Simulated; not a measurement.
## 1T-PtSTe monolayer: dipole of the cell against applied field, fitted and tested on a withheld row

System: 1T-PtSTe monolayer, 1 Te, 1 Pt and 1 S in the cell. Cell as run: a = 3.720, b = 3.720, c = 20.642 Å, angles 90.0, 90.0, 120.0°, 3 atoms. From the study “1T-PtSTe monolayer in a perpendicular field”.

Method: plane-wave DFT, PBEsol-D3(BJ), built-in PAW; response to a field along the normal, atoms held. The program's warnings: xc potential rough in thin density. Semilocal functionals give gaps that are too small, and excitons are not included. The field series itself is without spin-orbit coupling.

Results; the value marked ? is withheld:

```csv
applied field (V/Å),dipole of the cell (e·Å)
-0.05,-0.1139
0,-0.0973
0.05,-0.0807
0.1,-0.0640
0.2,-0.0307
0.3,?
```

**Question.** What dipole of the cell should the row at applied field = 0.3 V/Å hold? Fit a suitable law to the other rows.

**Law.** In a weak field the induced dipole is proportional to the field, so the points should lie on a straight line whose intercept is the permanent dipole. In symbols, p = c0 + c1 F, with dipole of the cell in e·Å.

**Fit.** Least squares on 5 rows: the means are 0.06 for F and -0.07732 for the value; the sums about the means are Sxx = 0.037 and Sxy = 0.012316. So c1 = Sxy/Sxx = 0.332865 and c0 = -0.07732 − c1 × 0.06 = -0.097292.

```csv
applied field (V/Å),computed,fit,computed − fit
-0.05,-0.1139,-0.11394,0.00004
0,-0.0973,-0.09729,-0.00001
0.05,-0.0807,-0.08065,-0.00005
0.1,-0.0640,-0.06401,0.00001
0.2,-0.0307,-0.03072,0.00002
```

The slope, 0.333 e Å²/V, is the response of the cell; times 14.40 eV Å it is a polarisability volume α of 4.79 Å³. Over the cell's area of 11.99 Å², 4πα/A = 5.03 Å, which in a slab model is d (1 − 1/ε).

**Prediction.** At applied field = 0.3 V/Å the law predicts 0.00257 e·Å. The computed value is 0.0027 e·Å, 0.00013 above the prediction. The row lies beyond the fitted rows, so this is an extrapolation. The miss is 4.5 times the rms residual of the fit, 0.00003.

Wall times in the study that this comes from, which may hold more runs than are used here (PBEsol-D3(BJ), TePtS, 3 atoms, k-mesh 12×12×1, cutoff 420 eV), all on 2 threads of Intel Xeon Platinum 8259CL at 2.50GHz (Skylake/Cascade Lake), shared host:

| run | runs | wall time |
| --- | --- | --- |
| SCF, bands and DOS | 2 | 35 to 39 s each |
| SCF and bands | 4 | 14 to 15 s each |

[Logs are printed without paths, hosts, clocks, repeated set-up lines and the standing remarks that a program may print on its own settings, such as how far it seeks lower states.]

[Hosts, paths, dates, database ids (printed as entryN), source tags and the programs' standing remarks are cut or masked in the printed files.]

[Maps of the electrostatic potential energy from the program leave out the sawtooth potential of an applied field or a dipole correction, so their vacuum need not be flat; planar profiles and work functions include it.]
